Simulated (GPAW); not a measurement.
# 1T-NiI2 monolayer: work function by functional and basis

Aim: the work function of both faces of 1T-NiI2 monolayer, and its spread over functionals and bases. Where a layer proves gapped, the work function hangs on where the smearing puts the Fermi level, and the band edges take its place.

Method: GPAW, PAW setups; layer in a repeated cell with vacuum, relaxation of atoms and in-plane cell, in the first sound run; inputs show where later runs differ, in GPAW 26.7.0.

## Step 1: Set-up

The cell holds 3 atoms: 2 I and 1 Ni. Its edges and angles: a = 3.970 Å, b = 3.970 Å, c = 18.403 Å, α = 90.0°, β = 90.0°, γ = 120.0°. Vacuum lies along c.

## Step 2: Relaxation

Forces are removed first; all later runs use this geometry.

The input, run.py:

```python
import json
import numpy as np
from ase import Atoms
from ase.filters import FrechetCellFilter
from ase.optimize import BFGS
from gpaw import GPAW, PW

slab = Atoms(
    ['I', 'Ni', 'I'],
    positions=[
        [1.98500, 1.14604, 8.00000],
        [0.00000, 0.00000, 9.20171],
        [-0.00000, 2.29208, 10.40342]],
    cell=[[3.97, 0.0, 0.0], [-1.985, 3.43812, 0.0], [0.0, 0.0, 18.4034]],
    pbc=[True, True, True],
    magmoms=[0.0, 2.0, 0.0])

slab.calc = GPAW(mode=PW(600), xc='PBE', kpts={'size': (9, 9, 1), 'gamma': True},
                 occupations={'name': 'fermi-dirac', 'width': 0.05}, nbands='160%',
                 convergence={'density': 1e-05}, maxiter=200,
                 symmetry={'tolerance': 1e-3}, txt='slab.txt')
result = {}
# The in-plane cell is free; stress needs a cell that repeats along all three vectors
path = []
opt = BFGS(FrechetCellFilter(slab, mask=[1, 1, 0, 0, 0, 1]), maxstep=0.2)
opt.attach(lambda: path.append((slab.get_potential_energy(), slab.positions.tolist(), slab.get_forces().tolist())))
result['relaxed'] = bool(opt.run(fmax=0.02, steps=45))
result['path'] = path
result['cell'] = slab.cell.tolist()
print('in-plane lattice', slab.cell.cellpar().round(4)[[0, 1, 5]])
energy = slab.get_potential_energy()
fermi = slab.calc.get_fermi_level()
v = slab.calc.get_electrostatic_potential().mean((0, 1)) - fermi
n = slab.calc.get_pseudo_density().mean((0, 1))
L = slab.cell[2, 2]
z = np.arange(len(v)) * L / len(v)
low, high = slab.positions[:, 2].min(), slab.positions[:, 2].max()
below, above = np.interp([low - 5.8, high + 5.8], z, v)
slopes = [np.interp(x, z, np.gradient(v, z)) for x in (low - 5.8, high + 5.8)]
eps = np.array([[slab.calc.get_eigenvalues(k, s) for k in range(len(slab.calc.get_ibz_k_points()))]
                for s in range(slab.calc.get_number_of_spins())]) - fermi
top, bottom = eps[eps < 0].max(), eps[eps > 0].min()
dipole = slab.get_dipole_moment()[2]
print(f'energy {energy:.4f} eV, Fermi level {fermi:.4f} eV, dipole {dipole:.5f} e A')
print(f'potential 5.8 A off the faces, from the Fermi level: lower {below:.4f} eV, upper {above:.4f} eV')
print(f'slope of the potential there: lower {slopes[0]:.5f}, upper {slopes[1]:.5f} eV/A')
print(f'nearest levels on the mesh: {top:.4f} and {bottom:.4f} eV')
print('magnetic moment', round(slab.get_magnetic_moment(), 3))
result.update(energy=energy, fermi=fermi, dipole=dipole, below=below, above=above, slopes=slopes, edges=[top, bottom],
              z=z.tolist(), v=v.tolist(), n=n.tolist(), positions=slab.positions.tolist(),
              forces=slab.get_forces(apply_constraint=False).tolist(), moments=slab.get_magnetic_moments().tolist())
json.dump(result, open('result.json', 'w'))
```

The run is started by

```
OMP_NUM_THREADS=1 OPENBLAS_NUM_THREADS=1 python run.py
```

Output:

```text
Step          Energy          fmax
BFGS:    0       -9.790235        2.903780
BFGS:    1      -10.063413        2.267534
BFGS:    2      -10.503655        0.696376
BFGS:    3      -10.543665        0.340281
BFGS:    4      -10.555611        0.419755
BFGS:    5      -10.567088        0.434129
BFGS:    6      -10.585725        0.357664
BFGS:    7      -10.600206        0.184712
BFGS:    8      -10.606041        0.073689
BFGS:    9      -10.606863        0.009214
in-plane lattice [  3.9699   3.9699 120.    ]
energy -10.6065 eV, Fermi level -1.6484 eV, dipole 0.00041 e A
potential 5.8 A off the faces, from the Fermi level: lower 5.0838 eV, upper 5.0832 eV
slope of the potential there: lower 0.00013, upper 0.00021 eV/A
nearest levels on the mesh: -0.1809 and 0.2484 eV
magnetic moment 1.997
```

Wall time 16 min (1 thread of Arm Neoverse V2, shared host); peak memory 0.54 GiB.

Numbers from this step:

| Quantity | Value |
| --- | --- |
| dipole along the normal | 4.08e-4 e·Å |
| levels nearest the Fermi level on the mesh | -0.1809, 0.2484 eV from the Fermi level |
| site moments | 0.1983, 1.287, 0.1983 μB |
| sum of the site moments | 1.684 μB |

The electrostatic potential energy of an electron (without an applied field's), less the Fermi level, planar mean by z:

| z (Å) | electrostatic potential energy of an electron (without an applied field's), less the Fermi level, planar mean (eV) |
| --- | --- |
| 0.0 | 5.08 |
| 0.5 | 5.08 |
| 1.0 | 5.08 |
| 1.5 | 5.08 |
| 2.0 | 5.08 |
| 2.5 | 5.08 |
| 3.0 | 5.08 |
| 3.5 | 5.08 |
| 4.0 | 5.08 |
| 4.5 | 5.08 |
| 5.0 | 5.06 |
| 5.5 | 4.99 |
| 6.0 | 4.66 |
| 6.5 | 3.29 |
| 7.0 | -2.13 |
| 7.5 | -14.2 |
| 8.0 | -11.8 |
| 8.5 | -3.18 |
| 9.0 | -5.17 |
| 9.5 | -4.45 |
| 10.0 | -3.95 |
| 10.5 | -13.9 |
| 11.0 | -12.0 |
| 11.5 | -0.513 |
| 12.0 | 3.73 |
| 12.5 | 4.77 |
| 13.0 | 5.01 |
| 13.5 | 5.07 |
| 14.0 | 5.08 |
| 14.5 | 5.08 |
| 15.0 | 5.08 |
| 15.5 | 5.08 |
| 16.0 | 5.08 |
| 16.5 | 5.08 |
| 17.0 | 5.08 |
| 17.5 | 5.08 |
| 18.0 | 5.08 |

Table of pseudo valence density, planar mean by z:

| z (Å) | pseudo valence density, planar mean (e/Å³) |
| --- | --- |
| 4.0 | 6.0e-5 |
| 4.5 | 2.5e-4 |
| 5.0 | 0.00109 |
| 5.5 | 0.00468 |
| 6.0 | 0.0202 |
| 6.5 | 0.0810 |
| 7.0 | 0.241 |
| 7.5 | 0.185 |
| 8.0 | 0.274 |
| 8.5 | 0.353 |
| 9.0 | 1.20 |
| 9.5 | 0.946 |
| 10.0 | 0.336 |
| 10.5 | 0.223 |
| 11.0 | 0.229 |
| 11.5 | 0.205 |
| 12.0 | 0.0636 |
| 12.5 | 0.0153 |
| 13.0 | 0.00347 |
| 13.5 | 8.0e-4 |
| 14.0 | 1.9e-4 |
| 14.5 | 4.6e-5 |

Site moment by atom:

| atom | site moment (μB) |
| --- | --- |
| I1 | 0.20 |
| Ni2 | 1.29 |
| I3 | 0.20 |

The relaxation lowered the energy of the cell by 0.819 eV (energies extrapolated to zero smearing; the optimiser's log prints free energies). The largest force left on a free atom is 0.0092 eV/Å.

## Step 3: The slab's potential

The work function is the vacuum plateau of the electrostatic potential less the Fermi level; a dipole layer lets the two faces have plateaus of their own.

This step: GPAW, PAW setups; slab in vacuum (GPAW 26.7.0).

The cell differs from the one that the last finished run ended in (c 18.403 → 19.033 Å).

Edit run.py of step 2 so:

```diff
@@ -3,4 +3,2 @@
 from ase import Atoms
-from ase.filters import FrechetCellFilter
-from ase.optimize import BFGS
 from gpaw import GPAW, PW
@@ -10,22 +8,15 @@
     positions=[
-        [1.98500, 1.14604, 8.00000],
-        [0.00000, 0.00000, 9.20171],
-        [-0.00000, 2.29208, 10.40342]],
-    cell=[[3.97, 0.0, 0.0], [-1.985, 3.43812, 0.0], [0.0, 0.0, 18.4034]],
-    pbc=[True, True, True],
+        [1.98494, 1.14601, 8.00000],
+        [0.00000, -0.00000, 9.51644],
+        [-0.00000, 2.29201, 11.03289]],
+    cell=[[3.96988, -0.0, 0.0], [-1.98494, 3.43802, 0.0], [0.0, 0.0, 19.0329]],
+    pbc=[True, True, False],
     magmoms=[0.0, 2.0, 0.0])
 
-slab.calc = GPAW(mode=PW(600), xc='PBE', kpts={'size': (9, 9, 1), 'gamma': True},
+slab.calc = GPAW(mode=PW(400), xc='PBE', kpts={'size': (9, 9, 1), 'gamma': True},
                  occupations={'name': 'fermi-dirac', 'width': 0.05}, nbands='160%',
                  convergence={'density': 1e-05}, maxiter=200,
+                 poissonsolver={'dipolelayer': 'xy'},
                  symmetry={'tolerance': 1e-3}, txt='slab.txt')
 result = {}
-# The in-plane cell is free; stress needs a cell that repeats along all three vectors
-path = []
-opt = BFGS(FrechetCellFilter(slab, mask=[1, 1, 0, 0, 0, 1]), maxstep=0.2)
-opt.attach(lambda: path.append((slab.get_potential_energy(), slab.positions.tolist(), slab.get_forces().tolist())))
-result['relaxed'] = bool(opt.run(fmax=0.02, steps=45))
-result['path'] = path
-result['cell'] = slab.cell.tolist()
-print('in-plane lattice', slab.cell.cellpar().round(4)[[0, 1, 5]])
 energy = slab.get_potential_energy()
```

Output:

```text
energy -10.5635 eV, Fermi level -1.7600 eV, dipole 0.00001 e A
potential 5.8 A off the faces, from the Fermi level: lower 5.0808 eV, upper 5.0827 eV
slope of the potential there: lower -0.00005, upper 0.00005 eV/A
nearest levels on the mesh: -0.1812 and 0.2487 eV
magnetic moment 1.997
```

Wall time 56 s (1 thread); peak memory 0.28 GiB.

This step gave:

```
dipole along the normal                    : 7.91e-6 e·Å
levels nearest the Fermi level on the mesh : -0.1812, 0.2487 eV from the Fermi level
upper work function                        : 5.083 eV
lower work function                        : 5.081 eV
site moments                               : 0.1982, 1.287, 0.1982 μB
upper ionisation energy                    : 5.264 eV
```

The electrostatic potential energy of an electron (without an applied field's), less the Fermi level, planar mean by z:

z (Å), electrostatic potential energy of an electron (without an applied field's), less the Fermi level, planar mean (eV) and a bar from the least value:
```
        0        5.1 ##############################
        1        5.1 ##############################
        2        5.1 ##############################
        3        5.1 ##############################
        4        5.1 ##############################
        5        5.1 ##############################
        6        4.9 ##############################
        7        2.0 ##########################
        8      -16.2 
        9       -3.1 ###################
       10       -3.2 ##################
       11      -16.3 
       12        1.7 #########################
       13        4.9 ##############################
       14        5.1 ##############################
       15        5.1 ##############################
       16        5.1 ##############################
       17        5.1 ##############################
       18        5.1 ##############################
```

The pseudo valence density, planar mean oscillates, so the rows of the table below give means over windows of 1 Å about each position, cut where the curve ends. Its maxima inside the range that stand out by 2 % of the span (Å: e/Å³): 7.6: 0.268, 9.5: 1.58, 11.4: 0.268. Its minima: 8.0: 0.144, 11.0: 0.144.

Pseudo valence density, planar mean against z; means over each step:

z (Å), pseudo valence density, planar mean (e/Å³) and a bar:
```
        4       0.00 
        5       0.00 
        6       0.01 
        7       0.14 ######
        8       0.23 #########
        9       0.69 #############################
       10       0.73 ##############################
       11       0.23 #########
       12       0.15 ######
       13       0.01 #
       14       0.00 
       15       0.00
```

The layer is gapped, so the Fermi level lies somewhere inside the gap, set by smearing and numerics, and these work functions are no property of the material; the band edges below the vacuum level are. The potential is flat to 4.7e-5 eV/Å where it is read, so the vacuum is wide enough.

## Step 4: Self-consistent run: xc = "RPBE"

The same geometry under RPBE, to see how far the functional moves the levels against the vacuum.

Edit run.py of step 3 so:

```diff
@@ -15,3 +15,3 @@
 
-slab.calc = GPAW(mode=PW(400), xc='PBE', kpts={'size': (9, 9, 1), 'gamma': True},
+slab.calc = GPAW(mode=PW(400), xc='RPBE', kpts={'size': (9, 9, 1), 'gamma': True},
                  occupations={'name': 'fermi-dirac', 'width': 0.05}, nbands='160%',
```

Output:

```text
energy -9.6453 eV, Fermi level -1.6640 eV, dipole 0.00001 e A
potential 5.8 A off the faces, from the Fermi level: lower 4.9904 eV, upper 4.9922 eV
slope of the potential there: lower -0.00005, upper 0.00005 eV/A
nearest levels on the mesh: -0.2228 and 0.2895 eV
magnetic moment 1.999
```

The job ended after 57 s (1 thread; peak memory 0.28 GiB).

Numbers from this step:

- dipole along the normal: 7.22e-6 e·Å
- levels nearest the Fermi level on the mesh: -0.2228, 0.2895 eV from the Fermi level
- upper work function: 4.992 eV
- lower work function: 4.990 eV
- site moments: 0.1970, 1.304, 0.1970 μB
- upper ionisation energy: 5.215 eV
- sum of the site moments: 1.698 μB

Electrostatic potential energy of an electron (without an applied field's), less the Fermi level, planar mean against z:

| z (Å) | electrostatic potential energy of an electron (without an applied field's), less the Fermi level, planar mean (eV) |
| --- | --- |
| 0.0 | 4.99 |
| 0.5 | 4.99 |
| 1.0 | 4.99 |
| 1.5 | 4.99 |
| 2.0 | 4.99 |
| 2.5 | 4.99 |
| 3.0 | 4.99 |
| 3.5 | 4.99 |
| 4.0 | 4.99 |
| 4.5 | 4.99 |
| 5.0 | 4.98 |
| 5.5 | 4.95 |
| 6.0 | 4.82 |
| 6.5 | 4.26 |
| 7.0 | 1.93 |
| 7.5 | -6.34 |
| 8.0 | -16.3 |
| 8.5 | -7.63 |
| 9.0 | -3.21 |
| 9.5 | -6.08 |
| 10.0 | -3.37 |
| 10.5 | -6.95 |
| 11.0 | -16.4 |
| 11.5 | -7.20 |
| 12.0 | 1.62 |
| 12.5 | 4.19 |
| 13.0 | 4.80 |
| 13.5 | 4.95 |
| 14.0 | 4.98 |
| 14.5 | 4.99 |
| 15.0 | 4.99 |
| 15.5 | 4.99 |
| 16.0 | 4.99 |
| 16.5 | 4.99 |
| 17.0 | 4.99 |
| 17.5 | 4.99 |
| 18.0 | 4.99 |
| 18.5 | 4.99 |

The pseudo valence density, planar mean by z:

| z (Å) | pseudo valence density, planar mean (e/Å³) |
| --- | --- |
| 0.00 | -1.7e-6 |
| 0.63 | 1.7e-6 |
| 1.27 | 0 |
| 1.90 | 0 |
| 2.54 | 0 |
| 3.17 | 3.0e-6 |
| 3.81 | 1.5e-5 |
| 4.44 | 9.0e-5 |
| 5.29 | 0.00101 |
| 5.92 | 0.00617 |
| 6.56 | 0.0393 |
| 7.19 | 0.196 |
| 7.82 | 0.181 |
| 8.46 | 0.331 |
| 9.09 | 0.608 |
| 9.73 | 1.20 |
| 10.36 | 0.338 |
| 11.00 | 0.144 |
| 11.63 | 0.266 |
| 12.27 | 0.0709 |
| 12.90 | 0.0114 |
| 13.53 | 0.00184 |
| 14.38 | 1.7e-4 |
| 15.01 | 2.7e-5 |
| 15.65 | 4.2e-6 |
| 16.28 | 1.6e-6 |
| 16.92 | 0 |
| 17.55 | 0 |
| 18.19 | -1.6e-6 |
| 18.82 | 1.8e-6 |

Force by atom:

| atom | x (eV/Å) | y (eV/Å) | z (eV/Å) | size |
| --- | --- | --- | --- | --- |
| I1 | 0.000 | 0.000 | -0.220 | 0.220 |
| Ni2 | 0.000 | 0.000 | 0.000 | 0.000 |
| I3 | 0.000 | 0.000 | 0.220 | 0.220 |

The highest filled level lies 0.223 eV under the Fermi level, so the ionisation energy from the upper face is 4.992 + 0.223 = 5.215 eV, against 5.264 eV in the base run.

## Step 5: OptPBE vdW: xc = "optPBE-vdW"

The same geometry under optPBE-vdW, to see how far the functional moves the levels against the vacuum (the van der Waals functionals take revPBE setups).

Edit run.py of step 4 so:

```diff
@@ -15,3 +15,3 @@
 
-slab.calc = GPAW(mode=PW(400), xc='RPBE', kpts={'size': (9, 9, 1), 'gamma': True},
+slab.calc = GPAW(mode=PW(400), xc='optPBE-vdW', kpts={'size': (9, 9, 1), 'gamma': True},
                  occupations={'name': 'fermi-dirac', 'width': 0.05}, nbands='160%',
```

Output:

```text
energy -50.9151 eV, Fermi level -1.9413 eV, dipole 0.00001 e A
potential 5.8 A off the faces, from the Fermi level: lower 5.3194 eV, upper 5.3212 eV
slope of the potential there: lower -0.00005, upper 0.00005 eV/A
nearest levels on the mesh: -0.1513 and 0.2197 eV
magnetic moment 1.995
```

It took 67 s on 1 thread; peak memory 0.48 GiB.

Numbers from this step:

* dipole along the normal: 7.59e-6 e·Å
* levels nearest the Fermi level on the mesh: -0.1513, 0.2197 eV from the Fermi level
* upper work function: 5.321 eV
* lower work function: 5.319 eV
* site moments: 0.2021, 1.271, 0.2021 μB
* sum of the site moments: 1.675 μB

Table of electrostatic potential energy of an electron (without an applied field's), less the Fermi level, planar mean by z:

| z (Å) | electrostatic potential energy of an electron (without an applied field's), less the Fermi level, planar mean (eV) |
| --- | --- |
| 0.0 | 5.32 |
| 0.5 | 5.32 |
| 1.0 | 5.32 |
| 1.5 | 5.32 |
| 2.0 | 5.32 |
| 2.5 | 5.32 |
| 3.0 | 5.32 |
| 3.5 | 5.32 |
| 4.0 | 5.32 |
| 4.5 | 5.32 |
| 5.0 | 5.31 |
| 5.5 | 5.27 |
| 6.0 | 5.12 |
| 6.5 | 4.53 |
| 7.0 | 2.15 |
| 7.5 | -6.16 |
| 8.0 | -16.1 |
| 8.5 | -7.49 |
| 9.0 | -3.06 |
| 9.5 | -5.91 |
| 10.0 | -3.22 |
| 10.5 | -6.81 |
| 11.0 | -16.2 |
| 11.5 | -7.02 |
| 12.0 | 1.84 |
| 12.5 | 4.46 |
| 13.0 | 5.11 |
| 13.5 | 5.27 |
| 14.0 | 5.31 |
| 14.5 | 5.32 |
| 15.0 | 5.32 |
| 15.5 | 5.32 |
| 16.0 | 5.32 |
| 16.5 | 5.32 |
| 17.0 | 5.32 |
| 17.5 | 5.32 |
| 18.0 | 5.32 |
| 18.5 | 5.32 |

The highest filled level lies 0.151 eV under the Fermi level, so the ionisation energy from the upper face is 5.321 + 0.151 = 5.473 eV, against 5.264 eV in the base run.

## Step 6: Self-consistent run: xc = "vdW-DF2"

The same geometry under vdW-DF2, to see how far the functional moves the levels against the vacuum (the van der Waals functionals take revPBE setups).

Edit run.py of step 5 so:

```diff
@@ -15,3 +15,3 @@
 
-slab.calc = GPAW(mode=PW(400), xc='optPBE-vdW', kpts={'size': (9, 9, 1), 'gamma': True},
+slab.calc = GPAW(mode=PW(400), xc='vdW-DF2', kpts={'size': (9, 9, 1), 'gamma': True},
                  occupations={'name': 'fermi-dirac', 'width': 0.05}, nbands='160%',
```

Output:

```text
energy -274.4742 eV, Fermi level -2.0020 eV, dipole 0.00001 e A
potential 5.8 A off the faces, from the Fermi level: lower 5.4460 eV, upper 5.4478 eV
slope of the potential there: lower -0.00008, upper 0.00008 eV/A
nearest levels on the mesh: -0.1324 and 0.2011 eV
magnetic moment 1.993
```

Wall time 60 s (1 thread); peak memory 0.48 GiB.

This step gave:

| Item | Value |
| --- | --- |
| dipole along the normal | 7.39e-6 e·Å |
| levels nearest the Fermi level on the mesh | -0.1324, 0.2011 eV from the Fermi level |
| upper work function | 5.448 eV |
| lower work function | 5.446 eV |
| site moments | 0.1990, 1.261, 0.1990 μB |
| sum of the site moments | 1.659 μB |

Table of electrostatic potential energy of an electron (without an applied field's), less the Fermi level, planar mean by z:

z (Å), electrostatic potential energy of an electron (without an applied field's), less the Fermi level, planar mean (eV) and a bar from the least value:
```
      0.0        5.4 ##############################
      0.5        5.4 ##############################
      1.0        5.4 ##############################
      1.5        5.4 ##############################
      2.0        5.4 ##############################
      2.5        5.4 ##############################
      3.0        5.4 ##############################
      3.5        5.4 ##############################
      4.0        5.4 ##############################
      4.5        5.4 ##############################
      5.0        5.4 ##############################
      5.5        5.4 ##############################
      6.0        5.2 ##############################
      6.5        4.6 #############################
      7.0        2.2 #########################
      7.5       -6.2 ##############
      8.0      -16.2 
      8.5       -7.6 ############
      9.0       -3.2 ##################
      9.5       -6.1 ##############
     10.0       -3.4 ##################
     10.5       -6.9 #############
     11.0      -16.3 
     11.5       -7.1 #############
     12.0        1.9 #########################
     12.5        4.5 #############################
     13.0        5.2 ##############################
     13.5        5.4 ##############################
     14.0        5.4 ##############################
     14.5        5.4 ##############################
     15.0        5.4 ##############################
     15.5        5.4 ##############################
     16.0        5.4 ##############################
     16.5        5.4 ##############################
     17.0        5.4 ##############################
     17.5        5.4 ##############################
     18.0        5.4 ##############################
     18.5        5.4 ##############################
```

The highest filled level lies 0.132 eV under the Fermi level, so the ionisation energy from the upper face is 5.448 + 0.132 = 5.580 eV, against 5.264 eV in the base run.

(Continued in part 2 of 2.)

[Logs are printed without paths, hosts, clocks, repeated set-up lines and the standing remarks that a program may print on its own settings, such as how far it seeks lower states.]

[Hosts, paths, dates, database ids (printed as entryN), source tags and the programs' standing remarks are cut or masked in the printed files.]
